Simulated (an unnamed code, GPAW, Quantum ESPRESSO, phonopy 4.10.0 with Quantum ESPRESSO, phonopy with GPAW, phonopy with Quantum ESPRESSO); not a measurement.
# BiAs (Fm-3m): frozen phonons in the unit cell

Is this structure of BiAs (Fm-3m) stable at the zone centre, and do the programs agree?

Program: Quantum ESPRESSO 7.5. Level of theory: DFT LDA, scalar-relativistic, plane waves, JTH PAW pseudopotentials (first level). Results are calculated unless marked as measured.

The structure was built from a prototype and need not be the compound's stable phase.

## Step 1: Starting point

It takes space group Fm-3m (No. 225, cubic). Conventional cell: a = 6.160 Å, b = 6.160 Å, c = 6.160 Å, α = 90.00°, β = 90.00°, γ = 90.00°. Bi has 6 As at 3.08 Å nearest. As has 6 Bi at 3.08 Å nearest. Farther neighbours are not listed.

## Step 2: A probe with smearing

A cheap run with smearing and empty bands tells whether the crystal has a gap, which sets the smearing width and the k meshes later on.

This step: DFT LDA, scalar-relativistic, plane waves, PAW (unnamed code).

input.yaml reads:

```yaml
crystal:
  lattice:
    - [0.0, 3.08, 3.08]
    - [3.08, 0.0, 3.08]
    - [3.08, 3.08, 0.0]
  atoms:
    - { symbol: Bi, position: [0.0, 0.0, 0.0] }
    - { symbol: As, position: [0.5, 0.5, 0.5] }
kpoints:
  mp_grid: { grid: [6, 6, 6] }
hamiltonian:
  xc: lda
scf:
  occupations: { method: gaussian, width: 0.1 }
output:
  forces: true
  stress: true
  eigenvalues: true
```

The run is started by

```bash
$ dft run input.yaml --threads 2 --pin off --max-ram 5120MiB --backend cpu --events-out ev --progress --plain --runs-dir out
```

Numbers of over 12 decimals in the logs are rounded to 6 here.

Log:

```text
Engine: dft, aarch64-unknown-linux-gnu
Pseudopotentials: kind: paw
Pseudopotential: Bi, paw, valence charge 15, recommended cutoff 420 eV (normal), Bi.paw
Pseudopotential: As, paw, valence charge 15, recommended cutoff 420 eV (normal), As.paw
Functional definition: SPW92
  exchange = slater_x
  correlation = pw_c
Crystal: 2 atoms, lattice volume = 58.436 Å³
Basis set: ecut = 420 eV, 1139 PW (Γ)
Bands: 19, of which v1, the nominal top of the filled ones, is band 15 counted from 1 (14 counted from 0)
Symmetry: 48 space group operations
Space group: Fm-3m (ITA 225), of the structure as read, at distance tolerance 3.9e-5 Å
k-points: 16 of 216
Non-local potential: Bi, projectors of the file, l = 0: 2, l = 1: 2, l = 2: 2, l = 3: 2
Non-local potential: As, projectors of the file, l = 0: 2, l = 1: 2, l = 2: 3, l = 3: 1
PAW form: soft (Blöchl's): semilocal exchange-correlation on the pseudo side does not see the compensation charge
[...]
E_ewald      = -2984.616075
  E_core_change = 2.070345  (= ΣΔE_core)
  E_smearing   = -0.004304  (= −TS)
  E_closure    = -0.000000  (closes the sum)
  Σ components = -16859.328692   (vs F -16859.328692, Δ=0.00e0)
--- Forces (eV/Å), atoms counted from 1 ---
  atom   1  Bi    -0.00000000     0.00000000    -0.00000000
  atom   2  As     0.00000000     0.00000000     0.00000000
  max |Σ_I F_I| component: 1.31e-30 eV/Å
--- Stress (GPa, compression-positive) ---
       -7.049836       0.000000       0.000000
        0.000000      -7.049836      -0.000000
        0.000000      -0.000000      -7.049836
  P = ⅓ Tr σ = -7.0498 GPa (-70.498 kbar)
--- Band table (eV; the first three rows and the last of 16) ---
  k-point 0: bands = [... 11 lower, 2.1604, 7.7135, 7.7135, 7.7135, 12.5129, 12.5129, 12.5129, 15.0053]
  k-point 1: bands = [... 11 lower, 1.4675, 7.8015, 7.8015, 7.9503, 11.3698, 11.5716, 11.5716, 14.7671]
  k-point 2: bands = [... 11 lower, -0.0380, 8.1274, 8.1274, 8.3439, 9.8978, 10.1157, 10.1157, 15.7485]
  k-point 15: bands = [... 11 lower, -0.5769, 4.3628, 5.3026, 7.6141, 11.2605, 13.4172, 14.6666, 14.9113]
[key lines of the parts left out:]
SCF converged after 6 iterations
Free energy (F): -16859.328692 eV
Fermi energy:    9.057737 eV
```

Elapsed: 0.67 s, on 2 threads of Arm Neoverse V1, shared host; peak memory 0.3 GiB.

Numbers from this step:

```yaml
pressure: -7.050 GPa
volume_per_atom: 29.22 Å³
gap_on_the_k_mesh: 0 eV
```

No gap opens on this mesh, so smearing is kept; the start stands at -7.0 GPa.

## Step 3: The level's own cell, Quantum ESPRESSO LDA

A level has its own equilibrium cell, which is sought here; levels that aren't relaxed below take the first one's cell. Plane waves with JTH PAW potentials: the basis doesn't move with the atoms and converges with the cutoff.

This step: DFT LDA, scalar-relativistic, plane waves, JTH PAW pseudopotentials (Quantum ESPRESSO 7.5).

relax.py reads:

```python
import os
import numpy as np
from ase.io import read, write
from ase.calculators.espresso import Espresso, EspressoProfile
from ase.constraints import FixSymmetry
from ase.optimize import BFGS
from ase.filters import FrechetCellFilter

def calculator(label):
    return Espresso(profile=EspressoProfile(command='mpirun -n 2 pw.x -nk 2', pseudo_dir=os.path.abspath('pseudo')), directory=label,
                    pseudopotentials={'Bi': 'Bi.upf', 'As': 'As.upf'}, kpts=(10, 10, 10),
                    input_data=dict(ecutwfc=40.0, ecutrho=200.0, occupations='smearing', smearing='fd', degauss=0.00735, conv_thr=1e-10,
                                    mixing_beta=0.7, electron_maxstep=200, tprnfor=True, tstress=True))

atoms = read('POSCAR')
atoms.set_constraint(FixSymmetry(atoms, symprec=1e-3))
atoms.calc = calculator('relax')
opt = BFGS(FrechetCellFilter(atoms), trajectory='relax.traj')
if not opt.run(fmax=0.002, steps=80):
    raise RuntimeError('relaxation not converged')
print('cell', atoms.cell.cellpar().round(4), 'volume per atom', round(atoms.get_volume() / len(atoms), 4))
```

POSCAR reads:

```
Bi As
 1.0000000000000000
     0.0000000000000000    3.0800000000000001    3.0800000000000001
     3.0800000000000001    0.0000000000000000    3.0800000000000001
     3.0800000000000001    3.0800000000000001    0.0000000000000000
 Bi  As 
   1   1
Direct
  0.0000000000000000  0.0000000000000000 -0.0000000000000000
  0.5000000000000000  0.5000000000000000  0.5000000000000000
```

The run is started by

```bash
$ python relax.py
```

Log:

```text
[clock times left out]
Step          Energy          fmax
BFGS:    0   -16794.222100        1.348048
BFGS:    1   -16794.290434        1.093290
BFGS:    2   -16794.394118        0.248616
BFGS:    3   -16794.400851        0.030438
BFGS:    4   -16794.400739        0.001457
cell [ 4.1677  4.1677  4.1677 60.     60.     60.    ] volume per atom 25.595
```

Relaxation path:

```
step  energy less that of the first step (eV)  volume (Å³)
   1                                   0.0000        58.44
   2                                  -0.0683        56.77
   3                                  -0.1720        50.15
   4                                  -0.1788        51.32
   5                                  -0.1786        51.19
```

```
conventional cell, symmetrised  before  after   change
                         a (Å)   6.160  5.894   -4.3 %
                         b (Å)   6.160  5.894   -4.3 %
                         c (Å)   6.160  5.894   -4.3 %
              volume (Å³/atom)   29.22  25.60  -12.4 %
```

The relaxed structure:

```xyz
2
Lattice="0.0000 2.9470 2.9470 2.9470 0.0000 2.9470 2.9470 2.9470 0.0000" Properties=species:S:1:pos:R:3 pbc="T T T"
Bi    0.0000    0.0000    0.0000
As    2.9470    2.9470    2.9470
```

Numbers from this step:

```yaml
volume_per_atom: 25.60 Å³
```

The free energy falls by 89.3 meV an atom, and the optimiser's largest gradient, the cell's included, ends at 0.001 eV/Å.

## Step 4: Displaced cells, Quantum ESPRESSO LDA (own cell)

At the zone centre all cells move alike, so single atoms of the unit cell are moved, by 0.01 Å along the few directions that symmetry leaves unlike.

forces.py reads:

```python
import os
import numpy as np
from ase.io import read, write
from ase.calculators.espresso import Espresso, EspressoProfile
from glob import glob

def calculator(label):
    return Espresso(profile=EspressoProfile(command='mpirun -n 2 pw.x -nk 2', pseudo_dir=os.path.abspath('pseudo')), directory=label,
                    pseudopotentials={'Bi': 'Bi.upf', 'As': 'As.upf'}, kpts=(10, 10, 10),
                    input_data=dict(ecutwfc=40.0, ecutrho=200.0, occupations='smearing', smearing='fd', degauss=0.00735, conv_thr=1e-10,
                                    mixing_beta=0.7, electron_maxstep=200, tprnfor=True, tstress=False))

forces = []
for name in sorted(glob('POSCAR-*')):
    atoms = read(name, format='vasp')
    atoms.calc = calculator(name.replace('POSCAR', 'disp'))
    forces.append(atoms.get_forces())
    print(name, 'energy', round(atoms.get_potential_energy(), 6), 'eV  largest force', round(float(abs(forces[-1]).max()), 5), 'eV/A', flush=True)
np.save('forces.npy', np.array(forces))
```

POSCAR reads:

```
Bi As
 1.0000000000000000
     0.0000000000000000    2.9470337999999980    2.9470337999999985
     2.9470337999999989    0.0000000000000000    2.9470337999999985
     2.9470337999999989    2.9470337999999985    0.0000000000000000
 Bi  As 
   1   1
Direct
  0.0000000000000000  0.0000000000000000  0.0000000000000000
  0.5000000000000000  0.5000000000000000  0.5000000000000000
```

displace.py reads:

```python
import phonopy
from phonopy.interface.calculator import read_crystal_structure, write_supercells_with_displacements

cell, info = read_crystal_structure('POSCAR', interface_mode='vasp')
ph = phonopy.Phonopy(cell, supercell_matrix=[1, 1, 1], primitive_matrix='P')
ph.generate_displacements(distance=0.01)
write_supercells_with_displacements('vasp', ph.supercell, ph.supercells_with_displacements)
ph.save('phonopy_disp.yaml')
print(len(ph.supercells_with_displacements), 'displaced supercells of', len(ph.supercell), 'atoms')
```

The run is started by

```bash
$ python displace.py
$ python forces.py
```

Log:

```text
POSCAR-001 energy -16794.400877 eV  largest force 0.01943 eV/A
POSCAR-002 energy -16794.400877 eV  largest force 0.01947 eV/A
```

The largest force component is 0.019 eV/Å.

## Step 5: From forces to phonons, Quantum ESPRESSO LDA (own cell)

Forces over shifts give the constants, symmetry fills in the rest, and the drift of the forces is removed so that the acoustic modes vanish at Γ.

phonons.py reads:

```python
import numpy as np
import phonopy

ph = phonopy.load('phonopy_disp.yaml', produce_fc=False, is_nac=False)
f = np.load('forces.npy')
ph.forces = f - f.mean(axis=1, keepdims=True)
ph.produce_force_constants()
ph.symmetrize_force_constants()
ph.run_qpoints([[0, 0, 0]])
print('THz', np.round(ph.qpoints.frequencies[0], 3))
ph.set_irreps([0, 0, 0], degeneracy_tolerance=0.05)
ph.show_irreps()
```

The run is started by

```bash
$ python phonons.py
```

Log:

```text
THz [-3.492 -3.492 -3.492 -0.    -0.    -0.   ]

-------------------------------
  Irreducible representations
-------------------------------
q-point: [0. 0. 0.]
Point group: m-3m
Point group at q-point: m-3m

Original rotation matrices:

     1         2         3         4         5         6
 --------  --------  --------  --------  --------  --------
  1  0  0  -1  0  0   1  1  1  -1 -1 -1   0  1  0   0 -1  0
  0  1  0   0 -1  0   0  0 -1   0  0  1   1  0  0  -1  0  0
  0  0  1   0  0 -1  -1  0  0   1  0  0  -1 -1 -1   1  1  1

     7         8         9        10        11        12
 --------  --------  --------  --------  --------  --------
  0  0 -1   0  0  1  -1 -1 -1   1  1  1   0 -1  0   0  1  0
  1  1  1  -1 -1 -1   0  0  1   0  0 -1  -1  0  0   1  0  0
  0 -1  0   0  1  0   0  1  0   0 -1  0   0  0 -1   0  0  1

    13        14        15        16        17        18
 --------  --------  --------  --------  --------  --------
  0  0  1   0  0 -1  -1  0  0   1  0  0   0  0  1   0  0 -1
 -1 -1 -1   1  1  1   0 -1  0   0  1  0   1  0  0  -1  0  0
  1  0  0  -1  0  0   1  1  1  -1 -1 -1   0  1  0   0 -1  0

    19        20        21        22        23        24
 --------  --------  --------  --------  --------  --------
 -1  0  0   1  0  0  -1 -1 -1   1  1  1   0 -1  0   0  1  0
  1  1  1  -1 -1 -1   0  1  0   0 -1  0   0  0 -1   0  0  1
  0  0 -1   0  0  1   1  0  0  -1  0  0   1  1  1  -1 -1 -1

    25        26        27        28        29        30
 --------  --------  --------  --------  --------  --------
  0  1  0   0 -1  0   0  0 -1   0  0  1   1  0  0  -1  0  0
 -1 -1 -1   1  1  1   0 -1  0   0  1  0   0  0  1   0  0 -1
  0  0  1   0  0 -1  -1  0  0   1  0  0  -1 -1 -1   1  1  1

    31        32        33        34        35        36
 --------  --------  --------  --------  --------  --------
  1  1  1  -1 -1 -1   0  1  0   0 -1  0   0  0 -1   0  0  1
[...]
37        38        39        40        41        42
 --------  --------  --------  --------  --------  --------
[...]
43        44        45        46        47        48
 --------  --------  --------  --------  --------  --------
[...]
Transformation matrix:

 0.000  0.500  0.500
 0.500  0.000  0.500
 0.500  0.500  0.000

Rotation matrices after transformation matrix:

     E         i        C4        S4       C4^2       sgh
 --------  --------  --------  --------  --------  --------
[...]
C4        S4       C4^2       sgh       C2        sgd
 --------  --------  --------  --------  --------  --------
[...]
C4^2       sgh       C2        sgd       C3        S6
 --------  --------  --------  --------  --------  --------
[...]
C2        sgd       C3        S6        C4        S4
 --------  --------  --------  --------  --------  --------
[...]
C3        S6        C2        sgd       C3        S6
 --------  --------  --------  --------  --------  --------
[...]
C4        S4        C3        S6        C4        S4
 --------  --------  --------  --------  --------  --------
[...]
0  1  0   0 -1  0   0  0  1   0  0 -1   0  0  1   0  0 -1
  1  0  0  -1  0  0   1  0  0  -1  0  0   0 -1  0   0  1  0

    C3        S6        C2        sgd       C3        S6
 --------  --------  --------  --------  --------  --------
  0 -1  0   0  1  0  -1  0  0   1  0  0   0 -1  0   0  1  0
  0  0  1   0  0 -1   0  0  1   0  0 -1   0  0 -1   0  0  1
 -1  0  0   1  0  0   0  1  0   0 -1  0   1  0  0  -1  0  0

    C2        sgd       C3        S6        C4        S4
 --------  --------  --------  --------  --------  --------
 -1  0  0   1  0  0   0  1  0   0 -1  0   1  0  0  -1  0  0
  0  0 -1   0  0  1   0  0 -1   0  0  1   0  0 -1   0  0  1
  0 -1  0   0  1  0  -1  0  0   1  0  0   0  1  0   0 -1  0

Character table:

  1 (  -3.492): T1u
    ( 3,   0.0) ( 3, 180.0) ( 1,   0.0) ( 1, 180.0) ( 1, 180.0) ( 1,   0.0)
    ( 1,   0.0) ( 1, 180.0) ( 1, 180.0) ( 1,   0.0) ( 1, 180.0) ( 1,   0.0)
    ( 1, 180.0) ( 1,   0.0) ( 1, 180.0) ( 1,   0.0) ( 0,   0.0) ( 0,   0.0)
    ( 1, 180.0) ( 1,   0.0) ( 0,   0.0) ( 0,   0.0) ( 1,   0.0) ( 1, 180.0)
    ( 0,   0.0) ( 0,   0.0) ( 1, 180.0) ( 1,   0.0) ( 0,   0.0) ( 0,   0.0)
    ( 1,   0.0) ( 1, 180.0) ( 0,   0.0) ( 0,   0.0) ( 1,   0.0) ( 1, 180.0)
    ( 0,   0.0) ( 0,   0.0) ( 1, 180.0) ( 1,   0.0) ( 0,   0.0) ( 0,   0.0)
    ( 1, 180.0) ( 1,   0.0) ( 0,   0.0) ( 0,   0.0) ( 1,   0.0) ( 1, 180.0)

  4 (  -0.000): T1u
    ( 3,   0.0) ( 3, 180.0) ( 1,   0.0) ( 1, 180.0) ( 1, 180.0) ( 1,   0.0)
    ( 1,   0.0) ( 1, 180.0) ( 1, 180.0) ( 1,   0.0) ( 1, 180.0) ( 1,   0.0)
    ( 1, 180.0) ( 1,   0.0) ( 1, 180.0) ( 1,   0.0) ( 0,   0.0) ( 0,   0.0)
    ( 1, 180.0) ( 1,   0.0) ( 0,   0.0) ( 0,   0.0) ( 1,   0.0) ( 1, 180.0)
    ( 0,   0.0) ( 0,   0.0) ( 1, 180.0) ( 1,   0.0) ( 0,   0.0) ( 0,   0.0)
    ( 1,   0.0) ( 1, 180.0) ( 0,   0.0) ( 0,   0.0) ( 1,   0.0) ( 1, 180.0)
    ( 0,   0.0) ( 0,   0.0) ( 1, 180.0) ( 1,   0.0) ( 0,   0.0) ( 0,   0.0)
    ( 1, 180.0) ( 1,   0.0) ( 0,   0.0) ( 0,   0.0) ( 1,   0.0) ( 1, 180.0)
```

Numbers from this step:

```
highest optical zone-centre mode (no LO-TO term) : -116.5 cm⁻¹
lowest optical zone-centre mode                  : -116.5 cm⁻¹
```

No LO-TO term; unit eigenvectors of the mass-weighted matrix. The modes at Γ (shares of kinetic energy by element, %) (negative means imaginary):

```
mode  frequency (cm⁻¹)  symmetry  Bi %  As %
   1            -116.5       T1u    26    74
   2            -116.5       T1u    26    74
   3            -116.5       T1u    26    74
   4               0.0       T1u    74    26
   5               0.0       T1u    74    26
   6               0.0       T1u    74    26
```

Displacements in mode 2 (-116.5 cm⁻¹), the largest set to 1:
```
Bi1  0.00  0.00 -0.36
As2  0.00  0.00  1.00
```

The lowest optical mode at Γ is imaginary, 116i cm⁻¹.

## Step 6: Relaxing the cell, GPAW LDA

A level has its own equilibrium cell, which is sought here; levels that aren't relaxed below take the first one's cell. Plane waves don't move with the atoms and converge with the cutoff; the PAW setups add fixed atomic parts.

This step: DFT LDA, scalar-relativistic, plane waves, GPAW PAW setups (GPAW 26.7.0).

relax.py reads:

```python
import os
import numpy as np
from ase.io import read, write
from gpaw import GPAW, PW, FermiDirac
from ase.constraints import FixSymmetry
from ase.optimize import BFGS
from ase.filters import FrechetCellFilter

def calculator(label):
    return GPAW(mode=PW(500), xc='LDA', kpts={'size': (10, 10, 10), 'gamma': True}, occupations=FermiDirac(0.1),
                convergence={'forces': 1e-4, 'density': 1e-7}, maxiter=200, txt=label + '.txt')

atoms = read('POSCAR')
atoms.set_constraint(FixSymmetry(atoms, symprec=1e-3))
atoms.calc = calculator('relax')
opt = BFGS(FrechetCellFilter(atoms), trajectory='relax.traj')
if not opt.run(fmax=0.002, steps=80):
    raise RuntimeError('relaxation not converged')
print('cell', atoms.cell.cellpar().round(4), 'volume per atom', round(atoms.get_volume() / len(atoms), 4))
```

POSCAR is that of step 4.

The run is started by

```bash
$ mpirun -n 2 gpaw python relax.py
```

Log:

```text
[clock times left out]
Step          Energy          fmax
BFGS:    0      -10.790308        0.006775
BFGS:    1      -10.790309        0.005022
BFGS:    2      -10.790315        0.000026
cell [ 4.1685  4.1685  4.1685 60.     60.     60.    ] volume per atom 25.6094
cell [ 4.1685  4.1685  4.1685 60.     60.     60.    ] volume per atom 25.6094
```

Little changed from the start: no atom moved by 0.005 Å and no cell edge by 0.1 %.

Worked out from the results:

```yaml
volume_per_atom: 25.61 Å³
```

Its volume is 0.1 % above that of the first level.

## Step 7: Forces on displaced atoms, GPAW LDA (own cell)

forces.py reads:

```python
import os
import numpy as np
from ase.io import read, write
from gpaw import GPAW, PW, FermiDirac
from glob import glob
from ase.parallel import parprint, world

def calculator(label):
    return GPAW(mode=PW(500), xc='LDA', kpts={'size': (10, 10, 10), 'gamma': True}, occupations=FermiDirac(0.1),
                convergence={'forces': 1e-4, 'density': 1e-7}, maxiter=200, txt=label + '.txt')

forces = []
for name in sorted(glob('POSCAR-*')):
    atoms = read(name, format='vasp')
    atoms.calc = calculator(name.replace('POSCAR', 'disp'))
    forces.append(atoms.get_forces())
    parprint(name, 'energy', round(atoms.get_potential_energy(), 6), 'eV  largest force', round(float(abs(forces[-1]).max()), 5), 'eV/A', flush=True)
if world.rank == 0:
    np.save('forces.npy', np.array(forces))
```

POSCAR reads:

```
Bi As
 1.0000000000000000
     0.0000000000000000    2.9475851999999998    2.9475851999999998
     2.9475852000000002    0.0000000000000000    2.9475852000000002
     2.9475852000000002    2.9475851999999998    0.0000000000000000
 Bi  As 
   1   1
Direct
  0.0000000000000000  0.0000000000000000 -0.0000000000000000
  0.5000000000000000  0.4999999999999999  0.5000000000000000
```

displace.py is that of step 4.

The run is started by

```bash
$ python displace.py
$ mpirun -n 2 gpaw python forces.py
```

Log:

```text
POSCAR-001 energy -10.780654 eV  largest force 0.01971 eV/A
POSCAR-002 energy -10.780654 eV  largest force 0.01971 eV/A
```

The largest force component is 0.020 eV/Å.

[end of part 1 of 2]

[Host names and launcher messages were left out of these logs when they were recorded.]

[Logs are printed without paths, hosts, clocks, repeated set-up lines and the standing remarks that a program may print on its own settings, such as how far it seeks lower states.]

[Hosts, paths, dates, database ids (printed as entryN), source tags and the programs' standing remarks are cut or masked in the printed files.]
